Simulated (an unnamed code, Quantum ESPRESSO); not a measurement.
# 2H-CrSe2, 1 layer in a field-effect set-up, part 3 of 7

Wanted: induced charge and band edges of 2H-CrSe2, 1 layer beside a charged plate.

Quantum ESPRESSO 7.5; plane-wave DFT, PBE, GBRV ultrasoft pseudopotentials; geometry by the unnamed code with PAW datasets.

So far. Step 3 (SCF with pw.x: neutral sheet, no gate): The run needed 20 iterations to bring the estimated error under 1e-07 Ry.

**6. Band structure: neutral sheet, no gate**

The density is frozen and the levels are solved along a path.

File g0.bands.in:

```
&control
  prefix = 'g0.bands'
  outdir = './out'
  pseudo_dir = './pseudo'
  calculation = 'bands'
  tefield = .true.
  dipfield = .true.
/
&system
  ibrav = 0
  nat = 3
  ntyp = 2
  ecutwfc = 40
  ecutrho = 200
  occupations = 'smearing'
  smearing = 'fd'
  degauss = 0.004
  edir = 3
  emaxpos = 0.217533
  eopreg = 0.01
  eamp = 0.0
  nbnd = 19
/
&electrons
  conv_thr = 1e-07
  mixing_beta = 0.4
  electron_maxstep = 120
  mixing_mode = 'local-TF'
/
ATOMIC_SPECIES
  Se  78.9710  se_pbe_v1.uspp.F.UPF
  Cr  51.9961  cr_pbe_v1.5.uspp.F.UPF
CELL_PARAMETERS angstrom
  3.20972043317278 0.00000000000000 -0.00000000000000
  -1.60486021658639 2.77969943417362 0.00000000000000
  -0.00000000000000 0.00000000000000 25.26872513370000
ATOMIC_POSITIONS crystal
  Se  0.333333333333 0.666666666667 0.437851645253
  Cr  -0.000000000000 -0.000000000000 0.500000043495
  Se  0.333333333333 0.666666666667 0.562148311252
K_POINTS crystal_b
4
  0.0000000000 0.0000000000 0.0000000000 14
  0.5000000000 0.0000000000 0.0000000000 14
  0.3333333333 0.3333333333 0.0000000000 14
  0.0000000000 0.0000000000 0.0000000000 1
```

Launch:

```sh
cp -r out/g0.save out/g0.bands.save
cp out/g0.xml out/g0.bands.xml
OMP_NUM_THREADS=1 mpirun -n 4 pw.x -nk 4 -in g0.bands.in > g0.bands.out
```

The log of the run:

```text
[banner, memory and clock lines left out]
Program PWSCF v.7.5 starts

          URL

     Presently no symmetry can be used with electric field

     Atomic positions and unit cell read from directory:
     ./out/g0.bands.save/

     G-vector sticks info

     bravais-lattice index     =            0
     lattice parameter (alat)  =       6.0655  a.u.
     unit-cell volume          =    1521.4055 (a.u.)^3
     number of atoms/cell      =            3
     number of atomic types    =            2
     number of electrons       =        26.00
     number of Kohn-Sham states=           19
     kinetic-energy cutoff     =      40.0000  Ry
     charge density cutoff     =     200.0000  Ry
     Exchange-correlation=  SLA  PW   PBX  PBC
                           (   1   4   3   4   0   0   0)

     celldm(1)=   6.065493  celldm(2)=   0.000000  celldm(3)=   0.000000
     celldm(4)=   0.000000  celldm(5)=   0.000000  celldm(6)=   0.000000

     crystal axes: (cart. coord. in units of alat)
               a(1) = (   1.000000   0.000000  -0.000000 )
               a(2) = (  -0.500000   0.866025   0.000000 )
               a(3) = (  -0.000000   0.000000   7.872563 )

     reciprocal axes: (cart. coord. in units 2 pi/alat)
               b(1) = (  1.000000  0.577350  0.000000 )
               b(2) = ( -0.000000  1.154701 -0.000000 )
               b(3) = (  0.000000  0.000000  0.127023 )

     PseudoPot. # 1 for Se read from file:
     ./pseudo/se_pbe_v1.uspp.F.UPF
     Pseudo is Ultrasoft + core correction, Zval =  6.0
     Generated by new atomic code, or converted to UPF format
     Using radial grid of  877 points,  6 beta functions with:
                l(1) =   0
                l(2) =   0
                l(3) =   1
                l(4) =   1
                l(5) =   2
                l(6) =   2
     Q(r) pseudized with  8 coefficients,  rinner =    1.300   1.300   1.300
                                                       1.300   1.300

     PseudoPot. # 2 for Cr read from file:
     ./pseudo/cr_pbe_v1.5.uspp.F.UPF
     Pseudo is Ultrasoft + core correction, Zval = 14.0
     Generated by new atomic code, or converted to UPF format
     Using radial grid of  857 points,  6 beta functions with:
                l(1) =   0
                l(2) =   0
                l(3) =   1
                l(4) =   1
                l(5) =   2
                l(6) =   2
     Q(r) pseudized with  8 coefficients,  rinner =    0.950   0.950   0.950
                                                       0.950   0.950

     atomic species   valence    mass     pseudopotential
     Se                6.00    78.97100     Se( 1.00)
     Cr               14.00    51.99610     Cr( 1.00)

     No symmetry found

   Cartesian axes

     site n.     atom                  positions (alat units)
         1        Se     tau(   1) = (  -0.0000000   0.5773503   3.4470145  )
         2        Cr     tau(   2) = (   0.0000000   0.0000000   3.9362817  )
         3        Se     tau(   3) = (  -0.0000000   0.5773503   4.4255478  )

     number of k points=    43  Fermi-Dirac smearing, width (Ry)=  0.0040
                       cart. coord. in units 2pi/alat
        k(    1) = (   0.0000000   0.0000000   0.0000000), wk =   0.0465116
        k(    2) = (   0.0357143   0.0206197   0.0000000), wk =   0.0465116
        k(    3) = (   0.0714286   0.0412393   0.0000000), wk =   0.0465116
        k(    4) = (   0.1071429   0.0618590   0.0000000), wk =   0.0465116
        k(    5) = (   0.1428571   0.0824786   0.0000000), wk =   0.0465116
        k(    6) = (   0.1785714   0.1030983   0.0000000), wk =   0.0465116
        k(    7) = (   0.2142857   0.1237179   0.0000000), wk =   0.0465116
        k(    8) = (   0.2500000   0.1443376   0.0000000), wk =   0.0465116
        k(    9) = (   0.2857143   0.1649572   0.0000000), wk =   0.0465116
        k(   10) = (   0.3214286   0.1855769   0.0000000), wk =   0.0465116
        k(   11) = (   0.3571429   0.2061965   0.0000000), wk =   0.0465116
        k(   12) = (   0.3928571   0.2268162   0.0000000), wk =   0.0465116
        k(   13) = (   0.4285714   0.2474358   0.0000000), wk =   0.0465116
        k(   14) = (   0.4642857   0.2680555   0.0000000), wk =   0.0465116
        k(   15) = (   0.5000000   0.2886751   0.0000000), wk =   0.0465116
        k(   16) = (   0.4880952   0.3092948   0.0000000), wk =   0.0465116
        k(   17) = (   0.4761905   0.3299144   0.0000000), wk =   0.0465116
        k(   18) = (   0.4642857   0.3505341   0.0000000), wk =   0.0465116
        k(   19) = (   0.4523810   0.3711537   0.0000000), wk =   0.0465116
        k(   20) = (   0.4404762   0.3917734   0.0000000), wk =   0.0465116
        k(   21) = (   0.4285714   0.4123930   0.0000000), wk =   0.0465116
        k(   22) = (   0.4166667   0.4330127   0.0000000), wk =   0.0465116
        k(   23) = (   0.4047619   0.4536324   0.0000000), wk =   0.0465116
        k(   24) = (   0.3928571   0.4742520   0.0000000), wk =   0.0465116
        k(   25) = (   0.3809524   0.4948717   0.0000000), wk =   0.0465116
        k(   26) = (   0.3690476   0.5154913   0.0000000), wk =   0.0465116
        k(   27) = (   0.3571429   0.5361110   0.0000000), wk =   0.0465116
        k(   28) = (   0.3452381   0.5567306   0.0000000), wk =   0.0465116
        k(   29) = (   0.3333333   0.5773503   0.0000000), wk =   0.0465116
        k(   30) = (   0.3095238   0.5361110   0.0000000), wk =   0.0465116
        k(   31) = (   0.2857143   0.4948717   0.0000000), wk =   0.0465116
        k(   32) = (   0.2619048   0.4536324   0.0000000), wk =   0.0465116
        k(   33) = (   0.2380952   0.4123930   0.0000000), wk =   0.0465116
        k(   34) = (   0.2142857   0.3711537   0.0000000), wk =   0.0465116
        k(   35) = (   0.1904762   0.3299144   0.0000000), wk =   0.0465116
        k(   36) = (   0.1666667   0.2886751   0.0000000), wk =   0.0465116
        k(   37) = (   0.1428571   0.2474358   0.0000000), wk =   0.0465116
        k(   38) = (   0.1190476   0.2061965   0.0000000), wk =   0.0465116
        k(   39) = (   0.0952381   0.1649572   0.0000000), wk =   0.0465116
        k(   40) = (   0.0714286   0.1237179   0.0000000), wk =   0.0465116
        k(   41) = (   0.0476190   0.0824786   0.0000000), wk =   0.0465116
        k(   42) = (   0.0238095   0.0412393   0.0000000), wk =   0.0465116
        k(   43) = (   0.0000000   0.0000000   0.0000000), wk =   0.0465116

     Dense  grid:    72821 G-vectors     FFT dimensions: (  27,  27, 216)

     Smooth grid:    51961 G-vectors     FFT dimensions: (  25,  25, 200)

     Check: negative core charge=   -0.000001

     The potential is recalculated from file :
[...]
k = 0.3571 0.2062 0.0000 (  6508 PWs)   bands (ev):

   -73.1572 -44.5434 -44.5240 -44.4969 -14.8141 -14.0611  -6.7316  -5.7965
    -5.5576  -3.6659  -3.1500  -2.5359  -2.3902  -0.4115  -0.3499   0.7254
     1.4865   4.3080   5.2873

          k = 0.3929 0.2268 0.0000 (  6514 PWs)   bands (ev):

   -73.1566 -44.5493 -44.5229 -44.4983 -14.6126 -13.9074  -7.0937  -6.1356
    -5.4242  -3.7570  -3.1717  -2.4545  -2.3928  -0.4747  -0.4086   0.9195
     1.4965   3.8961   5.4800

          k = 0.4286 0.2474 0.0000 (  6524 PWs)   bands (ev):

   -73.1562 -44.5538 -44.5220 -44.4993 -14.4492 -13.7840  -7.3813  -6.3984
    -5.3224  -3.8239  -3.1833  -2.3916  -2.3678  -0.5663  -0.4040   1.0837
     1.5027   3.5290   5.6005

          k = 0.4643 0.2681 0.0000 (  6516 PWs)   bands (ev):

   -73.1559 -44.5566 -44.5215 -44.5000 -14.3417 -13.7036  -7.5662  -6.5650
    -5.2605  -3.8646  -3.1887  -2.3517  -2.3373  -0.6223  -0.4009   1.1946
     1.5061   3.2859   5.6080

          k = 0.5000 0.2887 0.0000 (  6524 PWs)   bands (ev):

   -73.1558 -44.5575 -44.5213 -44.5002 -14.3041 -13.6757  -7.6301  -6.6221
    -5.2400  -3.8783  -3.1903  -2.3380  -2.3238  -0.6412  -0.4000   1.2340
     1.5071   3.2010   5.5778

          k = 0.4881 0.3093 0.0000 (  6512 PWs)   bands (ev):

   -73.1558 -44.5574 -44.5213 -44.5005 -14.3011 -13.6730  -7.6224  -6.6182
    -5.2381  -3.8921  -3.1892  -2.5017  -2.1964  -0.6385  -0.3975   1.2361
     1.4724   3.2094   5.6388

          k = 0.4762 0.3299 0.0000 (  6526 PWs)   bands (ev):

   -73.1558 -44.5570 -44.5212 -44.5013 -14.2921 -13.6653  -7.5994  -6.6068
    -5.2324  -3.9324  -3.1865  -2.7101  -2.0939  -0.6317  -0.3890   1.2366
     1.3818   3.2334   5.8034

          k = 0.4643 0.3505 0.0000 (  6520 PWs)   bands (ev):

   -73.1558 -44.5563 -44.5211 -44.5025 -14.2775 -13.6526  -7.5611  -6.5880
    -5.2232  -3.9972  -3.1833  -2.9537  -2.0165  -0.6251  -0.3712   1.1799
     1.3105   3.2707   5.9986

          k = 0.4524 0.3712 0.0000 (  6518 PWs)   bands (ev):

   -73.1557 -44.5554 -44.5210 -44.5043 -14.2576 -13.6353  -7.5077  -6.5624
    -5.2113  -4.0834  -3.2269  -3.1814  -1.9571  -0.6238  -0.3406   1.0280
     1.3173   3.3184   6.1312

          k = 0.4405 0.3918 0.0000 (  6506 PWs)   bands (ev):

   -73.1556 -44.5543 -44.5209 -44.5064 -14.2330 -13.6141  -7.4394  -6.5307
    -5.1976  -4.1873  -3.5217  -3.1817  -1.9096  -0.6309  -0.2958   0.8569
     1.3437   3.3745   6.2286

          k = 0.4286 0.4124 0.0000 (  6506 PWs)   bands (ev):

   -73.1555 -44.5530 -44.5207 -44.5090 -14.2047 -13.5897  -7.3563  -6.4939
    -5.1837  -4.3048  -3.8294  -3.1849  -1.8689  -0.6471  -0.2383   0.6914
     1.3765   3.4376   6.3257

          k = 0.4167 0.4330 0.0000 (  6528 PWs)   bands (ev):

   -73.1554 -44.5514 -44.5205 -44.5118 -14.1735 -13.5629  -7.2589  -6.4534
    -5.1726  -4.4311  -4.1398  -3.1912  -1.8315  -0.6711  -0.1715   0.5419
     1.4122   3.5070   6.4325

          k = 0.4048 0.4536 0.0000 (  6530 PWs)   bands (ev):

   -73.1553 -44.5496 -44.5203 -44.5148 -14.1407 -13.5349  -7.1476  -6.4111
    -5.1711  -4.5607  -4.4399  -3.2003  -1.7949  -0.7011  -0.0993   0.4136
     1.4488   3.5818   6.3182

          k = 0.3929 0.4743 0.0000 (  6546 PWs)   bands (ev):

   -73.1553 -44.5477 -44.5201 -44.5180 -14.1077 -13.5069  -7.0228  -6.3694
    -5.1989  -4.7043  -4.6871  -3.2113  -1.7583  -0.7354  -0.0260   0.3087
     1.4843   3.6607   5.9540

          k = 0.3810 0.4949 0.0000 (  6554 PWs)   bands (ev):

   -73.1552 -44.5457 -44.5212 -44.5199 -14.0762 -13.4804  -6.8854  -6.3312
    -5.3060  -4.8779  -4.8033  -3.2233  -1.7217  -0.7716   0.0444   0.2274
     1.5167   3.7412   5.6240

          k = 0.3690 0.5155 0.0000 (  6562 PWs)   bands (ev):

   -73.1551 -44.5436 -44.5244 -44.5198 -14.0481 -13.4568  -6.7367  -6.2997
    -5.5070  -4.9415  -4.9019  -3.2351  -1.6869  -0.8071   0.1072   0.1684
     1.5445   3.8186   5.3409

          k = 0.3571 0.5361 0.0000 (  6566 PWs)   bands (ev):

   -73.1550 -44.5415 -44.5272 -44.5196 -14.0254 -13.4379  -6.5793  -6.2779
    -5.7352  -4.9760  -4.9560  -3.2453  -1.6566  -0.8380   0.1297   0.1576
     1.5660   3.8845   5.1203

          k = 0.3452 0.5567 0.0000 (  6568 PWs)   bands (ev):

   -73.1550 -44.5398 -44.5294 -44.5196 -14.0102 -13.4254  -6.4229  -6.2666
    -5.9430  -5.0210  -4.9569  -3.2524  -1.6353  -0.8599   0.1087   0.1908
     1.5797   3.9273   4.9804

          k = 0.3333 0.5774 0.0000 (  6564 PWs)   bands (ev):

   -73.1550 -44.5391 -44.5303 -44.5195 -14.0046 -13.4209  -6.3295  -6.2638
    -6.0551  -5.0356  -4.9560  -3.2551  -1.6273  -0.8680   0.1023   0.2026
     1.5845   3.9402   4.9341

          k = 0.3095 0.5361 0.0000 (  6556 PWs)   bands (ev):

   -73.1550 -44.5411 -44.5275 -44.5197 -14.0305 -13.4417  -6.5396  -6.2613
    -5.7633  -4.9864  -4.9655  -3.2420  -1.6611  -0.8335   0.1216   0.1529
     1.5645   3.9327   5.0800

          k = 0.2857 0.4949 0.0000 (  6548 PWs)   bands (ev):

   -73.1552 -44.5434 -44.5224 -44.5201 -14.1152 -13.5088  -6.7103  -6.2166
    -5.3422  -5.0022  -4.8686  -3.1980  -1.7478  -0.7440   0.0147   0.1625
     1.5071   4.0114   5.4059

          k = 0.2619 0.4536 0.0000 (  6538 PWs)   bands (ev):

   -73.1556 -44.5441 -44.5208 -44.5169 -14.2621 -13.6242  -6.7404  -6.0899
    -5.1071  -4.8676  -4.7195  -3.1202  -1.8522  -0.6325  -0.1702   0.1993
     1.4266   4.2273   5.7808

          k = 0.2381 0.4124 0.0000 (  6532 PWs)   bands (ev):

   -73.1561 -44.5426 -44.5219 -44.5115 -14.4644 -13.7822  -6.6336  -5.8665
    -5.2288  -4.5597  -4.4160  -3.0127  -1.9470  -0.5238  -0.3466   0.2061
     1.3503   4.5546   5.8610

          k = 0.2143 0.3712 0.0000 (  6496 PWs)   bands (ev):

   -73.1568 -44.5389 -44.5233 -44.5063 -14.7070 -13.9716  -6.4161  -5.5516
    -5.3929  -4.3958  -3.9743  -2.8868  -2.0224  -0.4658  -0.4241   0.1663
     1.3063   4.8885   5.5482

          k = 0.1905 0.3299 0.0000 (  6484 PWs)   bands (ev):

   -73.1576 -44.5332 -44.5249 -44.5014 -14.9717 -14.1787  -6.1598  -5.5341
    -5.1653  -4.2239  -3.5804  -2.7587  -2.0792  -0.4904  -0.3255   0.0889
     1.3016   4.7758   5.1486

          k = 0.1667 0.2887 0.0000 (  6482 PWs)   bands (ev):

   -73.1585 -44.5267 -44.5259 -44.4970 -15.2405 -14.3897  -6.1022  -5.4250
    -4.7449  -4.0295  -3.2762  -2.6445  -2.1083  -0.4237  -0.1905   0.0084
     1.3195   4.3903   4.7082

          k = 0.1429 0.2474 0.0000 (  6484 PWs)   bands (ev):

   -73.1594 -44.5286 -44.5176 -44.4931 -15.4984 -14.5928  -6.2767  -5.0444
    -4.3549  -3.7798  -3.1032  -2.5567  -2.0847  -0.2981  -0.0309   0.0236
     1.3368   4.0159   4.3098

          k = 0.1190 0.2062 0.0000 (  6476 PWs)   bands (ev):

   -73.1603 -44.5305 -44.5088 -44.4898 -15.7332 -14.7782  -6.4923  -4.6001
    -4.0630  -3.4509  -3.0611  -2.5013  -2.0082  -0.1185   0.0132   0.3120
     1.3373   3.6875   3.9637

          k = 0.0952 0.1650 0.0000 (  6466 PWs)   bands (ev):

   -73.1611 -44.5322 -44.5004 -44.4871 -15.9359 -14.9386  -6.6942  -4.1689
    -3.8589  -3.1051  -3.0966  -2.4771  -1.9220   0.1385   0.1726   0.6255
     1.3163   3.4118   3.6755

          k = 0.0714 0.1237 0.0000 (  6476 PWs)   bands (ev):

   -73.1618 -44.5337 -44.4930 -44.4850 -16.0996 -15.0684  -6.8634  -3.7940
    -3.7053  -3.1575  -2.8240  -2.4764  -1.8595   0.4484   0.4770   0.9136
     1.2795   3.1897   3.4482

          k = 0.0476 0.0825 0.0000 (  6461 PWs)   bands (ev):

   -73.1624 -44.5348 -44.4872 -44.4835 -16.2197 -15.1636  -6.9901  -3.5907
    -3.5067  -3.2144  -2.6372  -2.4879  -1.8250   0.7869   0.8583   1.1395
     1.2389   3.0200   3.2836

          k = 0.0238 0.0412 0.0000 (  6437 PWs)   bands (ev):

   -73.1627 -44.5355 -44.4835 -44.4826 -16.2929 -15.2218  -7.0682  -3.5179
    -3.3273  -3.2530  -2.5366  -2.5003  -1.8098   1.0786   1.1900   1.2078
     1.2814   2.9036   3.1830

          k = 0.0000 0.0000 0.0000 (  6397 PWs)   bands (ev):

   -73.1628 -44.5357 -44.4823 -44.4823 -16.3175 -15.2413  -7.0946  -3.4927
    -3.2664  -3.2664  -2.5054  -2.5054  -1.8058   1.1962   1.1962   1.3296
     1.3296   2.8582   3.1490

     XML data file, pseudopotentials, collected wavefunctions

[key lines of the parts left out:]
Dipole field          0.0000 Ry au,
```

Numbers from this step:

```
valence top, on the run's zero       : -1.627 eV
conduction bottom, on the run's zero : -0.8680 eV
gap by band count                    : 0.7592 eV
```

Band numbers count within the set of bands kept for display. The electronic bands at the labelled points (eV, zero at the highest filled level of the SCF mesh; v1 is the highest filled band, c1 the lowest empty one):

```
  point     v4     v3     v2     v1    c1    c2    c3    c4
      Γ  -1.63  -0.87  -0.87  -0.17  2.83  2.83  2.96  2.96
halfway  -1.65  -1.33  -1.20  -0.53  1.32  1.82  1.84  3.06
      M  -2.25  -1.56  -0.71  -0.69  0.99  1.23  2.87  3.14
halfway  -2.80  -2.51  -1.56  -0.20  0.96  1.46  2.17  3.04
      K  -3.40  -3.32  -1.62   0.00  0.76  1.73  1.83  3.22
halfway  -2.40  -1.64  -1.01  -0.48  1.21  1.44  1.64  2.95
      Γ  -1.63  -0.87  -0.87  -0.17  2.83  2.83  2.96  2.96
```

Along this path the valence top lies at K and the conduction bottom at K.

[end of part 3 of 7]

[Logs are printed without paths, hosts, clocks, repeated set-up lines and the standing remarks that a program may print on its own settings, such as how far it seeks lower states.]

[Hosts, paths, dates, database ids (printed as entryN), source tags and the programs' standing remarks are cut or masked in the printed files.]

[Maps of the electrostatic potential energy from the unnamed code leave out the sawtooth potential of an applied field or a dipole correction, so their vacuum need not be flat; planar profiles and work functions include it.]
